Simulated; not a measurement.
# Simulated STM of Ag(110)-(1x2)-P, shortbridge site, part 3 of 4

Wanted: filled- and empty-state images of Ag(110)-(1x2)-P, shortbridge site.

Plane-wave DFT, PBE, built-in PAW (the session's first sound run).

So far, work function, upper face (eV): step 2 (relaxing the slab) 5.23.

**3. Band densities for the images (continued)**

Level of this step: plane-wave DFT, PBE, built-in PAW; Tersoff-Hamann images.

Band density in the ca plane at fractional y = 0.500, with atoms of Ag and P within 0.2 Å of it.

Ten steps, logarithmic in the rise over the least value, from '0' (0.00 Å⁻³) to '9' (0.17 Å⁻³), each cell a mean:
```
44554443333333444555568988987531000000000000
34444444444334444554567999986421000000000000
34444444444444444444456789875321000000000000
33444455544444565543345677654210000000000000
23344477644434687543333445432110000000000000
23344478644434787443322233221100000000000000
33444466544444676444332211110000000000000000
34444444444444444444432211000000000000000000
34444444444444444444443211000000000000000000
44544433344443333445544321000000000000000000
44544433344443333445544321000000000000000000
44544433344443333445544321000000000000000000
44444433444444444444443211000000000000000000
34444444444444444444433211000000000000000000
33444455544444555444332211100000000000000000
23344477644435787443322222211000000000000000
23344478644434787543323344332100000000000000
23444466544444576543334566543210000000000000
33444444444444444444446788765321000000000000
34444444444444444444457899986421000000000000
44554443343333444555568999987531000000000000
44554433333333345555568976887531000000000000
```
Columns run along c (16.0 Å, from fractional 0.30 to 0.94 of the cell), rows up along a (8.2 Å). Atoms in or near the plane, at fractional coordinates: Ag at (0.40, 0.25), Ag at (0.40, 0.75), Ag at (0.52, 0.25), Ag at (0.52, 0.75), P at (0.66, 0.00).

By hand: a state at energy E under a flat barrier decays with κ = 0.512 √(barrier in eV) Å⁻¹. For the window at +0.1 V the mean barrier is 5.22 − (+0.05) = 5.17 eV, so κ = 1.17 Å⁻¹ for states at the zone centre; the fit gives 1.32 Å⁻¹. It is larger, as for states with momentum along the surface, which decay faster.

Over the biases and setpoints the corrugation runs from 1.6 to 2.3 Å.

**4. Another functional: hamiltonian.xc = "lda"**

This step: plane-wave DFT, LDA, built-in PAW; Tersoff-Hamann images, but for the change named below.

The geometry is kept and the functional is LDA; other changes against the main runs: but for the change named below files.

Input file input.yaml:

```yaml
crystal:
  lattice:
    - [8.18, 0.0, 0.0]
    - [0.0, 2.8920667351, 0.0]
    - [0.0, 0.0, 24.9086106999]
  atoms:
    - { symbol: Ag, position: [0.0, 0.0, 0.3412474546] }
    - { symbol: Ag, position: [0.5, 0.0, 0.3412474546] }
    - { symbol: Ag, position: [0.25, 0.5, 0.3993010083] }
    - { symbol: Ag, position: [0.75, 0.5, 0.3993010083] }
    - { symbol: Ag, position: [0.0, 0.0, 0.4607985528] }
    - { symbol: Ag, position: [0.5, 0.0, 0.4596071679] }
    - { symbol: Ag, position: [0.2500919562, 0.5, 0.5195871274] }
    - { symbol: Ag, position: [0.7499080438, 0.5, 0.5195871274] }
    - { symbol: Ag, position: [0.0, 0.0, 0.5795329991] }
    - { symbol: Ag, position: [0.5, 0.0, 0.5763200695] }
    - { symbol: P, position: [0.0, 0.5, 0.6599193889] }
kpoints:
  mp_grid: { grid: [8, 20, 1] }
hamiltonian:
  xc: lda
scf:
  occupations: { method: fermi_dirac, width: 0.05 }
  convergence: { dr2_threshold: 1.0e-09 }
  n_extra_bands: 23
efield:
  axis: 3
  dipole_correction: true
  ramp_position: 0.97
  ramp_width: 0.06
output:
  band_densities: [{ e_range: [-0.5, 0] }, { e_range: [0, 0.5] }]
  write_potential: true
  write_density: true
  volumetric_format: npy
```

The run is started by

```bash
$ dft run input.yaml --threads 4 --pin off --max-ram 12288MiB --backend cpu --events-out ev --progress --plain --runs-dir out
```

Numbers of over 12 decimals in the logs are rounded to 6 here.

The log of the run:

```text
[...]
Crystal: 11 atoms, lattice volume = 589.266 Å³
Basis set: ecut = 420 eV, 11501 PW (Γ)
Bands: 121, of which v1, the nominal top of the filled ones, is band 98 counted from 1 (97 counted from 0)
Symmetry: 4 space group operations
[...]
k-points: 55 of 160
[...]
SCF iter   1: F=—  HF=-75301.856956 eV  |F-HF|=—  |Δ(HF+E_count)|=         —  Δρ=7.29e-3  dr2=3.36e-1  ethr=1.77e-3  p=-0.117 e·Å  D=-3.60e-2 V/Å  ΔV_dip=0.90 eV  dr2_dipole=2.76e-2  V_vac-E_F(+/−)=5.32/4.42 eV  ⟨swp⟩=8.4  Hψ=30248  notcnv=0  defer=420
[...]
SCF iter  10: F=-75301.780544 eV  HF=-75301.780544 eV  |F-HF|=1.96e-9  |Δ(HF+E_count)|=   2.15e-9  Δρ=3.23e-7  dr2=8.15e-10  ethr=1.00e-12  p=-0.109 e·Å  D=-3.34e-2 V/Å  ΔV_dip=0.83 eV  dr2_dipole=1.27e-11  V_vac-E_F(+/−)=5.43/4.60 eV  ⟨swp⟩=17.8  Hψ=35003  notcnv=0
SCF 1 converged in 10 iterations: F = -75301.780544 eV  dr2 = 8.15e-10
[...]
SCF converged after 10 iterations
Free energy (F): -75301.780544 eV
[...]
Internal energy: -75301.738731 eV  (E = F + TS)
E sigma→0 (E₀):  -75301.759637 eV
Entropy (-TS):   -0.041813 eV (-3.801 meV/atom)
Fermi energy:    1.733988 eV
Dipole field:    D = -0.033389 V/Å  (p = -0.108730 e·Å, saw-weighted, corrected)
Work function:   Φ+ = 5.4295 eV   Φ− = 4.5979 eV
[...]
--- Band table (eV; the first three rows and the last of 55) ---
  k-point 0: bands = [... 94 lower, -0.9711, -0.4900, -0.1646, -0.0053, 0.9793, 1.1124, 2.3583, 2.4816, ... 19 higher]
  k-point 1: bands = [... 94 lower, -0.9291, -0.4009, -0.0651, 0.0873, 1.0431, 1.1895, 2.4555, 2.5309, ... 19 higher]
  k-point 2: bands = [... 94 lower, -0.7285, -0.2387, 0.1872, 0.3112, 1.2280, 1.3860, 2.6747, 2.7376, ... 19 higher]
  k-point 54: bands = [... 94 lower, 1.8861, 1.9022, 2.3985, 2.4309, 3.2623, 3.2764, 3.4371, 4.0974, ... 19 higher]
--- Band densities, each state counted as filled ---
  window                                       electrons  max residual (eV)  cut levels
  e_range: [-0.5, 0]                            1.900000             4.8e-6           0
  e_range: [0, 0.5]                             2.287500             4.1e-5           0
```

Wall time 97 s (4 threads of Intel Xeon Platinum 8375C at 2.90GHz (Ice Lake), shared host); peak memory 4.3 GiB; 6.4 min of CPU time.

This step gave:

```yaml
energy_at_zero_smearing: -75301.7596 eV
work_function_upper_face: 5.430 eV
work_function_lower_face: 4.598 eV
dipole_along_the_normal: -0.1087 e·Å
decay_constant_at_minus_0p5_v: 1.341 Å⁻¹
decay_constant_at_plus_0p5_v: 1.331 Å⁻¹
step_between_the_vacuum_levels: 0.8317 eV
```

Tip height over the top atom over a1 and a2. Constant current at the density 8.854e-06 e/Å^3, sample bias -0.5 V.

Ten even steps from '0' (1.96 Å) to '9' (3.87 Å):
```
999998876543210001234567889999
999998876543210001234567889999
999998876543210001234567889999
999998876543210001234567889999
999998876653210001235667889999
999998876653210001235667889999
999998877653210001235677889999
999998877653210001235677889999
999998877653210001235677889999
999998877653210001235677889999
999998877653210001235677889999
999998877653210001235677889999
999998877653210001235677889999
999998876653210001235667889999
999998876653210001235667889999
999998876543210001234567889999
999998876543210001234567889999
999998876543210001234567889999
999998876543210001234567889999
999998876543210001234567889999
```
Columns: a1 from 0 to 0.967; rows upwards: a2 from 0 to 0.95.

Tip height over the top atom over a1 and a2. Constant current at the density 8.734e-06 e/Å^3, sample bias +0.5 V.

Ten even steps from '0' (1.80 Å) to '9' (3.86 Å):
```
999998876653210001235667889999
999998877653210001235677889999
999998877654210001245677889999
999998877654210001245677889999
999998877654210001245677889999
999998887654310001345678889999
999999887654310001345678899999
999999887654310001345678899999
999999887654321012345678899999
999999887654321012345678899999
999999887654321012345678899999
999999887654310001345678899999
999999887654310001345678899999
999998887654310001345678889999
999998877654210001245677889999
999998877654210001245677889999
999998877654210001245677889999
999998877653210001235677889999
999998876653210001235667889999
999998876653200000235667889999
```
Columns: a1 from 0 to 0.967; rows upwards: a2 from 0 to 0.95.

The work function comes to 5.43 eV, +0.21 eV from the first level.

**5. Another functional: hamiltonian.xc = "r2scan"**

This step: plane-wave DFT, r2SCAN, built-in PAW; Tersoff-Hamann images, but for the change named below.

The geometry is kept and the functional is r2SCAN; other changes against the main runs: but for the change named below files and cutoff 420 → 500.

input.yaml, as its differences from that of step 4:

```diff
@@ -20,3 +20,3 @@
 hamiltonian:
-  xc: lda
+  xc: r2scan
 scf:
```

The log of the run:

```text
[...]
Crystal: 11 atoms, lattice volume = 589.266 Å³
Basis set: ecut = 500 eV, 14993 PW (Γ), exchange–correlation on 240×96×768 points (64 copies of the dense FFT grid, shifted against one another)
Bands: 121, of which v1, the nominal top of the filled ones, is band 98 counted from 1 (97 counted from 0)
Symmetry: 4 space group operations
[...]
k-points: 55 of 160
[...]
SCF iter   1: F=—  HF=-76794.192599 eV  |F-HF|=—  |Δ(HF+E_count)|=         —  Δρ=6.32e-3  dr2=6.23e-1  dr2_τ=1.11e-2  ethr=1.77e-3  p=-0.117 e·Å  D=-3.60e-2 V/Å  ΔV_dip=0.90 eV  dr2_dipole=1.43e-1  V_vac-E_F(+/−)=5.06/4.17 eV  ⟨swp⟩=8.0  Hψ=29657  notcnv=0  defer=431
[...]
SCF iter  15: F=-76794.150827 eV  HF=-76794.150827 eV  |F-HF|=4.22e-10  |Δ(HF+E_count)|=  3.35e-10  Δρ=8.62e-8  dr2=5.45e-10  dr2_τ=2.30e-12  ethr=1.00e-12  p=-0.161 e·Å  D=-4.94e-2 V/Å  ΔV_dip=1.23 eV  dr2_dipole=1.75e-11  V_vac-E_F(+/−)=5.36/4.13 eV  ⟨swp⟩=5.4  Hψ=17101  notcnv=0
SCF 1 converged in 15 iterations: F = -76794.150827 eV  dr2 = 5.45e-10
[...]
SCF converged after 15 iterations
an eigenvalue changed by more than its tolerance at an iteration that met the thresholds in force, so the SCF went on 2 times, its first undamped step at iteration 12: the last check found none over its tolerance
Free energy (F): -76794.150827 eV
[...]
Internal energy: -76794.110803 eV  (E = F + TS)
E sigma→0 (E₀):  -76794.130815 eV
Entropy (-TS):   -0.040023 eV (-3.638 meV/atom)
Fermi energy:    2.051550 eV
Dipole field:    D = -0.049364 V/Å  (p = -0.160753 e·Å, saw-weighted, corrected)
Work function:   Φ+ = 5.3555 eV   Φ− = 4.1259 eV
[...]
--- Band table (eV; the first three rows and the last of 55) ---
  k-point 0: bands = [... 94 lower, -0.9631, -0.3231, 0.0620, 0.2065, 1.2589, 1.3890, 2.7716, 2.8551, ... 19 higher]
  k-point 1: bands = [... 94 lower, -0.8613, -0.2450, 0.1587, 0.2915, 1.3253, 1.4637, 2.8673, 2.9056, ... 19 higher]
  k-point 2: bands = [... 94 lower, -0.6315, -0.0725, 0.4085, 0.5077, 1.5177, 1.6613, 3.0534, 3.1456, ... 19 higher]
  k-point 54: bands = [... 94 lower, 2.2265, 2.2306, 2.7120, 2.7765, 3.6822, 3.6871, 3.8439, 4.5168, ... 19 higher]
--- Band densities, each state counted as filled ---
  window                                       electrons  max residual (eV)  cut levels
  e_range: [-0.5, 0]                            1.762500             2.7e-6           0
  e_range: [0, 0.5]                             2.112500             1.8e-5           0
```

Run time: 4.9 min. Hardware: 4 threads; peak memory 6.2 GiB; 19 min of CPU time.

This step gave:

```
energy at zero smearing        : -76794.1308 eV
work function, upper face      : 5.356 eV
work function, lower face      : 4.126 eV
dipole along the normal        : -0.1608 e·Å
decay constant at -0.5 V       : 1.353 Å⁻¹
decay constant at +0.5 V       : 1.336 Å⁻¹
step between the vacuum levels : 1.230 eV
```

Tip height over the top atom over a1 and a2. Constant current at the density 7.224e-06 e/Å^3, sample bias -0.5 V.

Ten even steps from '0' (1.92 Å) to '9' (3.86 Å):
```
999998876543210001234567889999
999998876543210001234567889999
999998876543210001234567889999
999998876643210001234667889999
999998876653210001235667889999
999998876653210001235667889999
999998877653210001235677889999
999998877653210001235677889999
999998877654210001245677889999
999998877654210001245677889999
999998877654210001245677889999
999998877654210001245677889999
999998877654210001245677889999
999998877654210001245677889999
999998877654210001245677889999
999998877653210001235677889999
999998877653210001235677889999
999998876653210001235667889999
999998876653210001235667889999
999998876643210001234667889999
999998876543210001234567889999
999998876543210001234567889999
999998876543210001234567889999
999998876543210001234567889999
```
Columns: a1 from 0 to 0.967; rows upwards: a2 from 0 to 0.958.

Tip height over the top atom over a1 and a2. Constant current at the density 6.799e-06 e/Å^3, sample bias +0.5 V.

Ten even steps from '0' (1.86 Å) to '9' (3.87 Å):
```
999988876543200000234567888999
999988876543200000234567888999
999988876543210001234567888999
999998876653210001235667889999
999998877653210001235677889999
999998877654210001245677889999
999998877654210001245677889999
999998877654310001345677889999
999999887654310001345678899999
999999887654311011345678899999
999999887654321012345678899999
999999887654321012345678899999
999999887654321012345678899999
999999887654311011345678899999
999999887654310001345678899999
999998877654310001345677889999
999998877654210001245677889999
999998877654210001245677889999
999998877653210001235677889999
999998876653210001235667889999
999988876543210001234567888999
999988876543200000234567888999
999988876543200000234567888999
999988876543200000234567888999
```
Columns: a1 from 0 to 0.967; rows upwards: a2 from 0 to 0.958.

The work function comes to 5.36 eV, +0.13 eV from the first level.

**6. Varying the input**

This step: plane-wave DFT, PBE, built-in PAW; Tersoff-Hamann images.

A run with a changed input: it repeats the earlier run that gave the images with kpoints.mp_grid.grid from [8, 20, 1] to [2, 5, 1]; its output block differs too.

input.yaml, as its differences from that of step 5:

```diff
@@ -18,5 +18,5 @@
 kpoints:
-  mp_grid: { grid: [8, 20, 1] }
+  mp_grid: { grid: [2, 5, 1] }
 hamiltonian:
-  xc: r2scan
+  xc: pbe
 scf:
```

The log of the run:

```text
[...]
Crystal: 11 atoms, lattice volume = 589.266 Å³
Basis set: ecut = 420 eV, 11501 PW (Γ)
Bands: 121, of which v1, the nominal top of the filled ones, is band 98 counted from 1 (97 counted from 0)
Symmetry: 4 space group operations
[...]
k-points: 6 of 10
[...]
SCF iter   1: F=—  HF=-76657.539868 eV  |F-HF|=—  |Δ(HF+E_count)|=         —  Δρ=1.96e-3  dr2=1.08e-1  ethr=1.77e-3  p=-0.117 e·Å  D=-3.60e-2 V/Å  ΔV_dip=0.90 eV  dr2_dipole=2.39e-2  V_vac-E_F(+/−)=4.97/4.07 eV  ⟨swp⟩=8.3  Hψ=3236  notcnv=0  defer=31
[...]
SCF iter  12: F=-76657.540029 eV  HF=-76657.540029 eV  |F-HF|=5.82e-11  |Δ(HF+E_count)|=   1.86e-9  Δρ=2.05e-7  dr2=5.56e-10  ethr=1.00e-12  p=-0.116 e·Å  D=-3.56e-2 V/Å  ΔV_dip=0.89 eV  dr2_dipole=5.43e-11  V_vac-E_F(+/−)=5.11/4.22 eV  ⟨swp⟩=15.7  Hψ=3479  notcnv=0
SCF 1 converged in 12 iterations: F = -76657.540029 eV  dr2 = 5.56e-10
[...]
SCF converged after 12 iterations
Free energy (F): -76657.540029 eV
[...]
Internal energy: -76657.498535 eV  (E = F + TS)
E sigma→0 (E₀):  -76657.519282 eV
Entropy (-TS):   -0.041494 eV (-3.772 meV/atom)
Fermi energy:    2.096984 eV
Dipole field:    D = -0.035602 V/Å  (p = -0.115939 e·Å, saw-weighted, corrected)
Work function:   Φ+ = 5.1117 eV   Φ− = 4.2249 eV
[...]
--- Band table (eV; the first three rows and the last of 6) ---
  k-point 0: bands = [... 94 lower, -0.6465, -0.1733, 0.2102, 0.2944, 1.3127, 1.4528, 2.7370, 2.9315, ... 19 higher]
  k-point 1: bands = [... 94 lower, 0.2279, 0.5188, 1.1520, 1.2803, 2.1731, 2.3238, 3.0509, 3.6568, ... 19 higher]
  k-point 2: bands = [... 94 lower, 1.6095, 2.0291, 2.3964, 2.4454, 3.3386, 4.0349, 4.2292, 4.3984, ... 19 higher]
  k-point 5: bands = [... 94 lower, 1.4151, 1.8527, 2.3890, 2.7814, 4.1014, 4.3047, 4.3527, 4.7958, ... 19 higher]
--- Band densities, each state counted as filled ---
  window                                       electrons  max residual (eV)  cut levels
  e_range: [-0.5, 0]                            1.800000             2.8e-6           0
  e_range: [0, 0.5]                             2.400000             2.0e-5           0
```

It took 14 s on 4 threads; peak memory 1.7 GiB.

```tsv
quantity	this run	earlier run	difference
work function, upper face (eV)	5.112	5.224	-0.11
work function, lower face (eV)	4.225	4.189	0.036
dipole along the normal (e·Å)	-0.1159	-0.1353	0.019
decay constant at -0.5 V (Å⁻¹)	1.290	1.311	-0.021
corrugation at -0.5 V, setpoint from 3.5 Å (Å)	1.969	1.911	0.058
decay constant at +0.5 V (Å⁻¹)	1.310	1.302	0.0076
corrugation at +0.5 V, setpoint from 3.5 Å (Å)	1.984	2.048	-0.064
```

What moves beyond 0.01 in its unit (for the dipole 0.5 % and 5e-5 e·Å, for corrugations under 0.1 Å a tenth of their size): dipole along the normal (+0.0193 e·Å), work function, upper face (-0.112 eV), corrugation at +0.5 V, setpoint from 3.5 Å (-0.0635 Å), corrugation at -0.5 V, setpoint from 3.5 Å (+0.0582 Å) and work function, lower face (+0.0358 eV), among others.

The change shows in the results, which are not taken further.

(Part 3 of 4 ends here.)

[Logs are printed without paths, hosts, clocks, repeated set-up lines and the standing remarks that a program may print on its own settings, such as how far it seeks lower states.]

[Hosts, paths, dates, database ids (printed as entryN), source tags and the programs' standing remarks are cut or masked in the printed files.]
